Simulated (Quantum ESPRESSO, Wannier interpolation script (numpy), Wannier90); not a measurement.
# 2H NiTe2 monolayer: spin Hall conductivity from Wannier functions, part 3 of 3

Aim: the intrinsic spin Hall conductivity of 2H NiTe2 monolayer and its change with filling.

Quantum ESPRESSO and Wannier90; PBE, plane waves, spinors with spin–orbit coupling; Wannier interpolation.

So far. Step 3 (Relaxation): Over 11 geometries the lattice constant goes from 3.573 to 3.688 Å and the thickness between the outer atoms from 3.08 to 2.96 Å; the total force ends at 0.001 eV/Å. Step 4 (SCF on spinors): The run, held to time reversal, converged; its Fermi energy lies at 1.91 eV on this program's zero.

## 10. Interpolation on dense meshes

Level of this step: Wannier interpolation of PBE plane-wave DFT on spinors with spin-orbit coupling, PseudoDojo norm-conserving fully relativistic potentials; rigid bands, intrinsic parts (Wannier interpolation script (numpy)).

The spin Berry curvature peaks sharply where spin–orbit coupling splits states near the Fermi energy, so the sum is repeated on finer meshes, and a temperature smooths the occupation step.

A script takes Wannier90's subspace and gauge as they are, with no iterations of its own, and reads the exact spin matrices. Pairs of states closer than 0.02 eV are damped in the spin and orbital sums (the key broadening serves the optics alone). Meshes are rounded to multiples of the Wannier mesh, and the results are averaged over the point group, which imposes its zeros and equalities. The cell holds 16.4 Å along the normal, vacuum included. Logs give S/cm of that cell; tables and results give the sheet's conductance, and components with a current or field along the normal have no meaning.

berry.in reads:

```
seed = w
model = wannier90
reduce_mesh = true
fermi_energy = 1.91351
temperature = 300
threads = 4
electrons = 22
meshes = 52 52 1  108 108 1  164 164 1
outer_window = -11.98 19.29
frozen_window = -11.98 4.42
broadening = 0.1
plane = -0.5 -0.5 -0.0  1 0 0  0 1 0
plane_points = 61
node_window = 0.2
node_mesh = 14
```

Started as:

```console
$ python berry.py berry.in
```

Log:

```text
Wannier interpolation of Berry-phase quantities

 bands 94, functions 28, k-points 16 (4 4 1), neighbours 8
 states in the outer window: 82 to 92; frozen: 26 to 26
 subspace: Omega_I = 31.2184 A^2 [...]; least singular value of the projections 4.54e-01; [...]; share on the trial orbitals 0.9443
 total spread 44.4845 A^2
   n      centre (A)                     spread (A^2)
   1   -0.0003    0.0002    8.1950     1.9050
   2   -0.0003    0.0002    8.1950     1.9050
   3    0.0000    0.0000    8.1950     0.6143
   4    0.0000    0.0000    8.1950     0.6143
   5    0.0000   -0.0071    8.1950     0.5606
   6    0.0000   -0.0071    8.1950     0.5606
[...]
sums are averaged over 24 operations of the point group (12 with time reversal)
 Fermi level of the model for 22 electrons at 300 K: 1.9974 eV (+84 meV from the typed one)
 model ready after 1 s

 anomalous Hall conductivity at the Fermi level (S/cm)
   mesh            T = 0: yz          zx          xy    |  T: yz          zx          xy       seconds   points summed
   52   52    1          0.0         0.0         0.0  |         0.0         0.0         0.0       0.9      2704
  108  108    1          0.0         0.0         0.0  |         0.0         0.0         0.0       0.4      1200
  164  164    1          0.0         0.0         0.0  |         0.0         0.0         0.0       0.9      2576
 mesh 52 52 1: spin Hall z:xy x:yz y:zx     235.9      -9.2      67.8; orbital     628.5    -159.9     -14.3; Nernst   0.000   0.000   0.000
 mesh 108 108 1: spin Hall z:xy x:yz y:zx     236.0      -9.2      67.6; orbital     628.1    -159.9     -14.0; Nernst   0.000   0.000   0.000
 mesh 164 164 1: spin Hall z:xy x:yz y:zx     236.0      -9.1      67.7; orbital     628.6    -159.9     -14.2; Nernst   0.000   0.000   0.000
 largest part removed by the averaging on the shifted mesh 52 52 1 (noise of model and mesh): ahc 0, shc 1, ohc 0

 at the Fermi level, T = 300 K: states below 22.000, density of states 1.859 /eV a cell
[...]
plasma energies xx yy zz (eV):    3.077    3.077    0.000
[...]
spin Hall conductivity ((hbar/e) S/cm); rows current, columns field
   x         0.0        0.0        0.0
             0.0        0.0       -9.1
             0.0      -67.7        0.0
   y         0.0        0.0        9.1
             0.0        0.0        0.0
            67.7        0.0        0.0
   z         0.0      236.0        0.0
          -236.0        0.0        0.0
             0.0        0.0        0.0
 orbital (atom-centred) Hall conductivity ((hbar/e) S/cm); rows current, columns field
   x         0.0        0.0        0.0
             0.0        0.0     -159.9
             0.0       14.2        0.0
   y         0.0        0.0      159.9
             0.0        0.0        0.0
           -14.2        0.0        0.0
   z         0.0      628.6        0.0
          -628.6        0.0        0.0
             0.0        0.0        0.0
[...]
curvature map on 61 x 61 points: largest |Omega| x y z (A^2)        0.0        0.0       43.0

 touching points of neighbouring bands within 0.2 eV: 6 found (0 s; the search isn't exhaustive)
    k (fractional)              lower band  E-EF (eV)  Chern number
  -0.1996   0.0022   0.0000       23       0.180 line or unresolved
   0.0015  -0.1993   0.0000       23       0.180 line or unresolved
  -0.1987   0.1983   0.0000       23       0.180 line or unresolved
   0.1980  -0.1990   0.0000       23       0.180 line or unresolved
  -0.1837   0.1837   0.0000       21       0.041 line or unresolved
   0.1801  -0.1801   0.0000       21       0.067 line or unresolved

 done after 4 s
```

Wall time 4.8 s (4 threads of Arm Neoverse V2, shared host); peak memory 0.14 GiB.

Counting electrons on the dense mesh moves the Fermi energy by +84 meV from the typed one; the mesh and smearing of the self-consistent run and the miss of the model all enter. All sums of the script use the moved value.

The model follows the run's bands within 1.5 eV of the Fermi energy to 35 meV r.m.s. and 157 meV at worst, inside the 50 and 400 meV that were set as limits.

On the meshes from coarse to fine the spin Hall component z:xy at 300 K reads 0.998, 0.998 and 0.998 (hbar/e) e²/h. The last step changes it by under 1 %, so at the Fermi energy the sum has settled for this model.

T = 300 K, mesh [164, 164, 1]. The spin Hall conductivity, z:xy by shift of the Fermi energy, zero at the neutral filling:

| shift of the Fermi energy (eV) | spin Hall conductivity, z:xy ((hbar/e) e²/h) |
| --- | --- |
| -1.50 | 0.228 |
| -1.40 | 0.147 |
| -1.30 | -0.019 |
| -1.20 | -0.096 |
| -1.10 | -0.04 |
| -1.00 | 0.07 |
| -0.90 | 0.153 |
| -0.80 | 0.226 |
| -0.65 | 0.262 |
| -0.55 | 0.26 |
| -0.45 | 0.262 |
| -0.35 | 0.29 |
| -0.25 | 0.375 |
| -0.15 | 0.591 |
| -0.05 | 0.905 |
| 0.00 | 0.998 |
| 0.05 | 1.02 |
| 0.15 | 0.966 |
| 0.25 | 0.984 |
| 0.35 | 1.05 |
| 0.45 | 1.11 |
| 0.55 | 1.14 |
| 0.65 | 1.11 |
| 0.80 | 0.882 |
| 0.90 | 0.761 |
| 1.00 | 0.525 |
| 1.10 | 0.171 |
| 1.20 | 0.677 |
| 1.30 | 0.655 |
| 1.40 | 0.561 |
| 1.50 | 0.422 |

Sign(Ω) log10(1 + |Ω|/Å²), Ω along z of the filled states over k along [1.0, 0.0, 0.0] and k along [0.0, 1.0, 0.0].

Ten even steps from '0' (-1.00) to '9' (1.00), each cell a mean:
```
456677766777655443222333222334
445567887887655443323333332233
334556678877655443223344443323
223445555555555443222344444332
212344442111234443212334444433
321235652023013554311233344333
321137885522234588631122333333
211138876647665568784211222222
222237849425444426868532223333
333345797446544564489754333333
444445565535554555355655444444
555555443446444544464434455555
666666542015534554355202456666
666677764131375555475051267777
777777887512134433253321168887
666666778863114567774411268876
666556667886544689679743467876
665555566787655567888755556787
766555556777655444444444455677
676655556677655443221123344566
667766666676655443211211234455
566777666777655443222332223345
```
Columns: k along [1.0, 0.0, 0.0] from -0.5 to 0.5; rows upwards: k along [0.0, 1.0, 0.0] from -0.5 to 0.5.

## 11. A check by hand

The log gives 236.0 (ħ/e) × S/cm for a cell 16.39 Å high. A sheet's conductance is that value times the height: 236.0 S/cm × 16.39×10⁻⁸ cm = 3.868×10⁻⁵ S. One quantum is e²/h = 3.874×10⁻⁵ S, so the sheet carries 0.998 (ħ/e) × e²/h, whatever the vacuum. The Fermi energy cuts bands here, so a value near a whole number is no sign of quantisation.

## 12. What came out

```yaml
spin_hall_conductivity_z_xy_spin_current_field_at_300_k: 0.998 (hbar/e) e²/h
wannier_functions: 28, miss along the path 35 meV r.m.s. near the Fermi energy
```

What this shows: The spin Hall conductivity z:xy is 0.998 (hbar/e) e²/h. Within ±1.0 eV this spin Hall component is largest in size, about 1.1, with the Fermi energy shifted by 0.55 eV; away from zero shift the mesh wasn't checked. The curvature on the map reaches about 43 Å². Only the intrinsic part is computed; wherever there are carriers, scattering adds side-jump and skew parts of either sign.

[Logs and program files are shortened in this print: banners, set-up blocks, solver, clock and traceback lines can be left out without a mark of their own.]

[Logs are printed without paths, hosts, clocks, repeated set-up lines and the standing remarks that a program may print on its own settings, such as how far it seeks lower states.]

[Hosts, paths, dates, database ids (printed as entryN), source tags and the programs' standing remarks are cut or masked in the printed files.]

[Where a cell is said to come from a database of computed structures, the database is the Materials Project.]

[Lattice constants of own cells that a recipe calls measured were typed without a cited source.]

[This study's Quantum ESPRESSO runs used version 7.5.]
